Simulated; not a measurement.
# Lattice dynamics of (InP)3(CuI)1 [001] superlattice, started as zinc blende

Wanted: phonon frequencies of (InP)3(CuI)1 [001] superlattice, started as zinc blende and what follows from them.

Calculated with an electronic-structure code; DFT PBE, scalar-relativistic, plane waves, PAW.

This is a report of a sequence of runs, with most program output left out.

The structure was built from a prototype and need not be the compound's stable phase.

## Step 1: Starting point

The structure is orthorhombic, space group Pmm2 (No. 25). The conventional cell has a = 4.183 Å, b = 4.183 Å, c = 11.830 Å, α = 90.00°, β = 90.00°, γ = 90.00°. Nearest to Cu lie 2 I at 2.56 Å and 2 P at 2.56 Å. Nearest to I lie 2 In at 2.56 Å and 2 Cu at 2.56 Å. Nearest to In lie 2 I at 2.56 Å and 2 P at 2.56 Å. In has 4 P at 2.56 Å nearest. Nearest to In lie 4 P at 2.56 Å. P has 4 In at 2.56 Å nearest. Farther neighbours and most contacts between anions are not listed.

Coordinates:

```cif
data_structure
_symmetry_space_group_name_H-M 'Pmm2'
_symmetry_Int_Tables_number 25
_cell_length_a 4.1825
_cell_length_b 4.1825
_cell_length_c 11.8300
_cell_angle_alpha 90.000
_cell_angle_beta 90.000
_cell_angle_gamma 90.000
_cell_volume 206.95
loop_
_atom_site_label
_atom_site_type_symbol
_atom_site_symmetry_multiplicity
_atom_site_Wyckoff_symbol
_atom_site_fract_x
_atom_site_fract_y
_atom_site_fract_z
_atom_site_occupancy
Cu1 Cu 1 d 0.50000 0.50000 0.75000 1
I1 I 1 b 0.00000 0.50000 0.87500 1
In1 In 1 a 0.00000 0.00000 0.00000 1
In2 In 1 d 0.50000 0.50000 0.25000 1
In3 In 1 a 0.00000 0.00000 0.50000 1
P1 P 1 c 0.50000 0.00000 0.12500 1
P2 P 1 b 0.00000 0.50000 0.37500 1
P3 P 1 c 0.50000 0.00000 0.62500 1
```

## Step 2: Coarse relaxation

The start is far from rest, so a relaxation with loose tolerances brings it close first.

input.yaml

```yaml
crystal:
  lattice:
    - [2.9575, 2.9575, 0.0]
    - [-2.9575, 2.9575, 0.0]
    - [0.0, 0.0, 11.83]
  atoms:
    - { symbol: Cu, position: [0.5, 0.5, 0.75] }
    - { symbol: I, position: [0.0, 0.5, 0.875] }
    - { symbol: In, position: [0.0, 0.0, 0.0] }
    - { symbol: In, position: [0.5, 0.5, 0.25] }
    - { symbol: In, position: [0.0, 0.0, 0.5] }
    - { symbol: P, position: [0.5, 1.0, 0.125] }
    - { symbol: P, position: [0.0, 0.5, 0.375] }
    - { symbol: P, position: [0.5, 1.0, 0.625] }
kpoints:
  mp_grid: { grid: [6, 6, 2] }
hamiltonian:
  xc: pbe
scf:
  occupations: { method: gaussian, width: 0.1 }
output:
  forces: true
  stress: true
  eigenvalues: true
relax:
  adjacent_minimum: "off"
  f_tol: 0.05
  max_steps: 80
  cell: { stress_tol: 0.5 }
```

The run is started by

```sh
$ dft run input.yaml --threads 8 --pin off --max-ram 14336MiB --backend cpu --events-out ev --progress --plain --runs-dir out
```

Wall time 66 s (8 threads of Intel Xeon Platinum 8259CL at 2.50GHz (Skylake/Cascade Lake), shared host); peak memory 1.1 GiB; 8 min of CPU time.

The steps of the relaxation:

```csv
step,energy less that of the first step (eV),largest force component (eV/Å),pressure (GPa),volume (Å³)
1,0.0000,3.5802,4.40,206.95
2,-1.2152,1.6207,0.92,214.46
3,-1.5117,1.1592,-0.78,221.69
4,-1.6896,0.5829,0.48,216.34
5,-1.7654,0.5133,0.41,216.79
6,-1.8396,0.1592,0.06,220.91
7,-1.8599,0.0842,0.08,223.04
8,-1.8624,0.0965,-0.07,224.87
9,-1.8659,0.0463,0.02,226.27
10*,-1.8706,0.0465,0.03,226.27
```

Relaxation steps marked * repeat the geometry before them on a plane-wave basis chosen anew for their cell, so energy and pressure can jump there.

The run keeps the 4 symmetry operations that it works with, so distortions that break them were not tested.

```csv
"conventional cell, symmetrised",before,after,change
a (Å),4.183,4.236,+1.3 %
b (Å),4.183,4.269,+2.1 %
c (Å),11.830,12.513,+5.8 %
volume (Å³/atom),25.87,28.28,+9.3 %
```

The atoms that moved most (Å, as changes of fractional coordinates times the final cell):

```csv
atom,dx,dy,dz,length
Cu1,0.000,0.000,-1.079,1.079
In3,0.000,0.000,0.414,0.414
In4,0.000,0.000,0.250,0.250
P6,0.000,0.000,0.246,0.246
In5,0.000,0.000,0.088,0.088
P7,0.000,0.000,0.083,0.083
P8,0.000,0.000,-0.011,0.011
I2,0.000,0.000,0.008,0.008
```

This step gave:

- pressure: 0.02601 GPa
- volume per atom: 28.28 Å³
- gap on the k-mesh: 0 eV

In this step the volume went from 25.87 to 28.28 Å³/atom.

## Step 3: Relaxation

Harmonic phonons are second derivatives at a point where the forces vanish, and they are wanted at zero stress, so atoms and cell are relaxed first.

input.yaml

```yaml
crystal:
  lattice:
    - [2.9953772045, 2.9953772045, 0.0]
    - [-3.0184479066, 3.0184479066, 0.0]
    - [0.0, 0.0, 12.5132022793]
  atoms:
    - { symbol: Cu, position: [0.5, 0.5, 0.6637905229] }
    - { symbol: I, position: [0.0, 0.5, 0.8756585987] }
    - { symbol: In, position: [0.0, 0.0, 0.0330841742] }
    - { symbol: In, position: [0.5, 0.5, 0.2700063856] }
    - { symbol: In, position: [0.0, 0.0, 0.507052127] }
    - { symbol: P, position: [0.5, 1.0, 0.1446294031] }
    - { symbol: P, position: [0.0, 0.5, 0.3816560445] }
    - { symbol: P, position: [0.5, 1.0, 0.624122744] }
kpoints:
  mp_grid: { grid: [8, 8, 4] }
hamiltonian:
  xc: pbe
scf:
  occupations: { method: gaussian, width: 0.1 }
output:
  forces: true
  stress: true
  eigenvalues: true
relax:
  adjacent_minimum: "off"
  f_tol: 0.005
  max_steps: 80
  cell: { stress_tol: 0.05 }
```

Run time: 61 s. Hardware: 8 threads; peak memory 1.3 GiB; 7.8 min of CPU time.

Relaxation path:

```
step  energy less that of the first step (eV)  largest force component (eV/Å)  pressure (GPa)  volume (Å³)
   1                                   0.0000                          0.0670           -0.02       226.27
   2                                  -0.0004                          0.0288            0.02       226.34
   3                                  -0.0005                          0.0052            0.01       226.38
   4                                  -0.0005                          0.0021            0.00       226.41
  5*                                  -0.0006                          0.0022            0.00       226.41
```

Relaxation steps marked * repeat the geometry before them on a plane-wave basis chosen anew for their cell, so energy and pressure can jump there.

Forces are held to the 4 operations that the run works with; a distortion that breaks them can't arise in this run.

```csv
"conventional cell, symmetrised",before,after,change
a (Å),4.236,4.240,+0.1 %
b (Å),4.269,4.266,-0.1 %
c (Å),12.513,12.518,+0.0 %
volume (Å³/atom),28.28,28.30,+0.1 %
```

The atoms that moved most (Å, as changes of fractional coordinates times the final cell):

| atom | dx | dy | dz | length |
| --- | --- | --- | --- | --- |
| P8 | 0.000 | 0.000 | -0.012 | 0.012 |
| In3 | 0.000 | 0.000 | 0.008 | 0.008 |

Numbers from this step:

| Quantity | Value |
| --- | --- |
| pressure | 0.003128 GPa |
| volume per atom | 28.30 Å³ |

In this step the volume went from 28.28 to 28.30 Å³/atom.

## Step 4: Tight relaxation

Phonons need a cell at rest on their own settings, so the relaxation is repeated with tight tolerances on forces and stress, using the mesh and the filling of the phonon run that follows.

input.yaml

```yaml
crystal:
  lattice:
    - [2.998007629, 2.998007629, 0.0]
    - [-3.0163957951, 3.0163957951, 0.0]
    - [0.0, 0.0, 12.5183074828]
  atoms:
    - { symbol: Cu, position: [0.5, 0.5, 0.6636546028] }
    - { symbol: I, position: [0.0, 0.5, 0.8757636318] }
    - { symbol: In, position: [0.0, 0.0, 0.0337140835] }
    - { symbol: In, position: [0.5, 0.5, 0.2702253583] }
    - { symbol: In, position: [0.0, 0.0, 0.5072051345] }
    - { symbol: P, position: [0.5, 1.0, 0.1447648971] }
    - { symbol: P, position: [0.0, 0.5, 0.3814891745] }
    - { symbol: P, position: [0.5, 1.0, 0.6231831175] }
kpoints:
  mp_grid: { grid: [8, 8, 4] }
hamiltonian:
  xc: pbe
scf:
  occupations: { method: methfessel_paxton, width: 0.2 }
output:
  forces: true
  stress: true
  eigenvalues: true
  write_density: true
  write_potential: true
  elf: true
  volumetric_format: npy
relax:
  adjacent_minimum: "off"
  f_tol: 0.001
  max_steps: 60
  cell: { stress_tol: 0.01 }
```

The job ended after 56 s (8 threads; peak memory 1.3 GiB; 7.1 min of CPU time).

Little changed from the start: no atom moved by 0.005 Å and no cell edge by 0.1 %.

This step gave:

```yaml
pressure: 2.89e-4 GPa
```

Electrostatic potential energy in the ac plane at fractional y = 0.500, with atoms of Cu and I and In and P within 0.2 Å of it. With pseudopotentials it is smooth inside the atoms' cores, unlike the true potential.

Ten even steps from '0' (-43 eV) to '9' (11 eV), each cell a mean:
```
78899999999987
65679999998756
99668999998579
87568999998668
66789999999866
99999999999999
99998754579999
99997200048999
99997300148999
99999866789999
99999999999999
99999999999999
88999999999998
23689999999852
00379999998610
01588766688730
78886311147887
99985111126899
99987422357999
99999877889999
99999999999999
99999999999999
99999999999999
99999999999999
```
Columns run along a (4.2 Å; values clipped at the 3rd and 97th percentile), rows up along c (12.5 Å). Atoms in or near the plane, at fractional coordinates: Cu at (0.50, 0.66), I at (0.00, 0.88), In at (0.50, 0.27), P at (0.00, 0.38).

ELF in the ac plane at fractional y = 0.500, with atoms of Cu and I and In and P within 0.2 Å of it. It is the smooth field of the valence electrons, not physical close to the nuclei.

Ten even steps from '_' (0.00) to '@' (0.85), each cell a mean:
```
######**++::______--++######
++**##%%%%++..__::##%%%%**++
==--**%%@@**..__--%%@@##++::
--==##%%@@++..__::##@@%%**==
####%%%%++::____..--**%%%%##
****==::..............--++**
..........::::::::..........
____....::--**%%++::::....__
____..::::--++##==::::....__
____....::::::::::::....____
________............________
--::..________________..::--
%%%%**==..__________::++##%%
**##%%##++::____..--**%%%%##
__..##@@##==::::::++%%@@++__
--**@@@@++--::::::--##@@@@++
%%@@%%++::::____..::--**@@@@
++++==--::..______::::--++++
..::::::::::::..::--::::::..
____....::::::::::::::..____
________............________
____________________________
..__________________________
====--::____________..::--==
```
Columns run along a (4.2 Å), rows up along c (12.5 Å). Atoms in or near the plane, at fractional coordinates: Cu at (0.50, 0.66), I at (0.00, 0.88), In at (0.50, 0.27), P at (0.00, 0.38).

Valence density in the ac plane at fractional y = 0.500, with atoms of Cu and I and In and P within 0.2 Å of it. It is the smooth field of the valence electrons, not physical close to the nuclei.

Ten steps, logarithmic in the rise over the least value, from '_' (0 e/Å³) to '@' (40 e/Å³), each cell a mean:
```
......__________________....
==--::..____________....::==
%%##==::..__________..::++##
##**--::..__________..::==**
::::....______________..::::
____________________________
__________::====--..________
________::++%%@@%%==..______
________..++%%@@##--..______
__________..::--::..________
____________________________
____________________________
....______________________..
........______________......
__..::....__________........
....::......::::........::..
........::==++**++--........
______..::++**##**==::..____
________..--======::..______
____________......__________
____________________________
____________________________
____________________________
____________________________
```
Columns run along a (4.2 Å), rows up along c (12.5 Å). Atoms in or near the plane, at fractional coordinates: Cu at (0.50, 0.66), I at (0.00, 0.88), In at (0.50, 0.27), P at (0.00, 0.38).

The largest force component left is 0.71 meV/Å and the pressure is 0.000 GPa, within the tolerances set. The cell now holds 28.30 Å³/atom.

## Step 5: Linear response at the zone centre

The zone centre is the only wavevector solved here; it holds the modes that light can see, as far as symmetry allows. No field response is asked, since the mesh shows no gap.

input.yaml

```yaml
crystal:
  lattice:
    - [2.9979694068, 2.9979694068, 0.0]
    - [-3.0168028187, 3.0168028187, 0.0]
    - [0.0, 0.0, 12.5151913728]
  atoms:
    - { symbol: Cu, position: [0.5, 0.5, 0.6636139262] }
    - { symbol: I, position: [0.0, 0.5, 0.8757368125] }
    - { symbol: In, position: [0.0, 0.0, 0.0336842523] }
    - { symbol: In, position: [0.5, 0.5, 0.2702571063] }
    - { symbol: In, position: [0.0, 0.0, 0.5072917353] }
    - { symbol: P, position: [0.5, 1.0, 0.1447514181] }
    - { symbol: P, position: [0.0, 0.5, 0.3815003963] }
    - { symbol: P, position: [0.5, 1.0, 0.623164353] }
kpoints:
  mp_grid: { grid: [8, 8, 4] }
hamiltonian:
  xc: pbe
scf:
  occupations: { method: methfessel_paxton, width: 0.2 }
output:
  eigenvalues: true
phonons:
  method: dfpt
```

It took 5.7 min on 8 threads; peak memory 4.6 GiB; 42 min of CPU time.

Numbers from this step:

- sum-rule residual before enforcement: 7.51e-5 eV/Å²
- point group: mm2
- highest optical mode at the zone centre (no LO-TO term): 433.6 cm⁻¹
- lowest optical zone-centre mode: 9.66 cm⁻¹

Patterns of degenerate modes are one choice out of their space. The modes at Γ (shares of kinetic energy by element, %):

```csv
mode,frequency (cm⁻¹),symmetry,Cu %,I %,In %,P %
1,0.0,acoustic,10,20,55,15
2,0.0,acoustic,10,20,55,15
3,0.0,acoustic,10,20,55,15
4,9.7,B1,16,72,9,3
5,36.6,B2,13,23,53,11
6,45.5,B1,20,6,61,13
7,49.3,B2,4,5,79,12
8,53.0,A1,36,32,25,7
9,59.5,B2,42,0,35,23
10,61.6,B1,32,1,57,10
11,67.3,B1,22,0,66,11
12,100.9,A1,37,18,39,7
13,104.8,B2,0,51,49,0
14,125.0,A1,13,11,66,11
15,161.1,A1,1,19,76,3
16,242.9,B2,0,0,17,83
17,252.9,B2,0,0,12,87
18,265.9,A1,2,0,13,85
19,286.4,A1,0,0,17,83
20,287.8,B1,0,0,18,82
21,299.9,A1,0,0,10,90
22,322.7,B1,0,0,18,82
23,328.2,B1,0,0,15,85
24,433.6,B2,30,0,0,70
```

Displacements in mode 5 (36.6 cm⁻¹), the largest set to 1:
```
Cu1 -0.93  0.93  0.00
I2   0.88 -0.88  0.00
In3  0.96 -0.96  0.00
In4 -0.01  0.01  0.00
In5 -1.00  1.00  0.00
P6   0.15 -0.15  0.00
P7  -0.77  0.77  0.00
P8  -0.90  0.90  0.00
```

Displacements in mode 19 (286.4 cm⁻¹), the largest set to 1:
```
Cu1  0.00  0.00  0.02
I2   0.00  0.00  0.01
In3  0.00  0.00 -0.15
In4  0.00  0.00 -0.25
In5  0.00  0.00 -0.02
P6   0.00  0.00  1.00
P7   0.00  0.00  0.77
P8   0.00  0.00 -0.27
```

Before it was imposed, the acoustic sum rule was missed by 7.5e-5 eV/Å². Small misses are needed for a sound result but don't prove that mesh and cutoff are converged. The lowest optical mode is real, 9.7 cm⁻¹.

## Step 6: Another isotope, element Cu, natural mass 63.546 amu

An isotope changes the mass and not the force constants, so no new electronic calculation is needed; the shifts show which modes move this element.

The same force constants with the mass of Cu changed from 63.546 to 64.928 u (phonopy, no LO-TO term). Both lists are sorted by frequency; levels can cross, so a row need not hold one and the same mode. Modes under 3 cm⁻¹ are left out. Isotope shifts, by row:

```csv
q,rank,natural mass (cm⁻¹),changed mass (cm⁻¹)
0 0 0,4,9.66,9.65
0 0 0,5,36.6,36.54
0 0 0,6,45.52,45.42
0 0 0,7,49.33,49.31
0 0 0,8,52.99,52.78
0 0 0,9,59.47,59.21
0 0 0,10,61.62,61.41
0 0 0,11,67.32,67.17
0 0 0,12,100.9,100.5
0 0 0,13,104.8,104.8
0 0 0,14,125,124.8
0 0 0,15,161.1,161.1
0 0 0,16,242.9,242.9
0 0 0,17,252.9,252.9
0 0 0,18,265.9,265.8
0 0 0,19,286.4,286.4
0 0 0,20,287.8,287.8
0 0 0,21,299.9,299.9
0 0 0,22,322.7,322.7
0 0 0,23,328.2,328.2
0 0 0,24,433.6,432.2
```

A mode of this element alone would shift by -1.07 %. The highest zone-centre frequency without the field goes from 433.6 to 432.2 cm⁻¹ (-0.3 %).

## Step 7: Another isotope, element In, natural mass 114.818 amu

The same for In, from 114.82 to 112.90 u.

The same force constants with the mass of In changed from 114.818 to 112.904 u (phonopy, no LO-TO term). Both lists are sorted by frequency; levels can cross, so a row need not hold one and the same mode. Modes under 3 cm⁻¹ are left out. Isotope shifts, by row:

| q | rank | natural mass (cm⁻¹) | changed mass (cm⁻¹) |
| --- | --- | --- | --- |
| 0 0 0 | 4 | 9.66 | 9.67 |
| 0 0 0 | 5 | 36.6 | 36.76 |
| 0 0 0 | 6 | 45.52 | 45.75 |
| 0 0 0 | 7 | 49.33 | 49.66 |
| 0 0 0 | 8 | 52.99 | 53.1 |
| 0 0 0 | 9 | 59.47 | 59.65 |
| 0 0 0 | 10 | 61.62 | 61.92 |
| 0 0 0 | 11 | 67.32 | 67.7 |
| 0 0 0 | 12 | 100.9 | 101.3 |
| 0 0 0 | 13 | 104.8 | 105.2 |
| 0 0 0 | 14 | 125 | 125.7 |
| 0 0 0 | 15 | 161.1 | 162.1 |
| 0 0 0 | 16 | 242.9 | 243.2 |
| 0 0 0 | 17 | 252.9 | 253.2 |
| 0 0 0 | 18 | 265.9 | 266.2 |
| 0 0 0 | 19 | 286.4 | 286.8 |
| 0 0 0 | 20 | 287.8 | 288.2 |
| 0 0 0 | 21 | 299.9 | 300.1 |
| 0 0 0 | 22 | 322.7 | 323.2 |
| 0 0 0 | 23 | 328.2 | 328.7 |
| 0 0 0 | 24 | 433.6 | 433.6 |

A mode of this element alone would shift by +0.84 %. The highest zone-centre frequency without the field goes from 433.6 to 433.6 cm⁻¹ (+0.0 %).

## Step 8: What came out

| Property | Result |
| --- | --- |
| space group after relaxation (within 0.01 Å) | Pmm2 |
| volume per atom | 28.3 Å³ |
| electronic character | no gap on this mesh |
| highest optical mode at the zone centre (no LO-TO term) | 434 cm⁻¹ |
| lowest optical zone-centre mode | 9.7 cm⁻¹ |
| imaginary modes at Γ (the only wavevector solved) | none |

What this shows: The structure is stable against zone-centre distortions, since no mode there is imaginary; runs at other wavevectors are not part of this account. The optical modes at Γ span 10 to 434 cm⁻¹. The dispersion is not part of this account. The highest mode in this list at Γ, 433.6 cm⁻¹, has its largest share on P (70 % of the kinetic energy). With no gap, or one that is small against the smearing, the frequencies hang on the k mesh and the smearing, most of all near Kohn anomalies. A semilocal functional can close a gap that the real compound would have, so the metallic treatment may be an artefact of the level. An optical mode within 15 cm⁻¹ of zero is at the mercy of small errors in the force constants, and even its sign is uncertain. Spin-orbit coupling is left out, which can matter for the heavy elements here. The starting cell was built on a prototype and not taken from a measurement, so the phase need not exist. These are harmonic frequencies at zero temperature: anharmonic shifts, linewidths and thermal expansion are left out.

[Logs are printed without paths, hosts, clocks, repeated set-up lines and the standing remarks that a program may print on its own settings, such as how far it seeks lower states.]

[Hosts, paths, dates, database ids (printed as entryN), source tags and the programs' standing remarks are cut or masked in the printed files.]
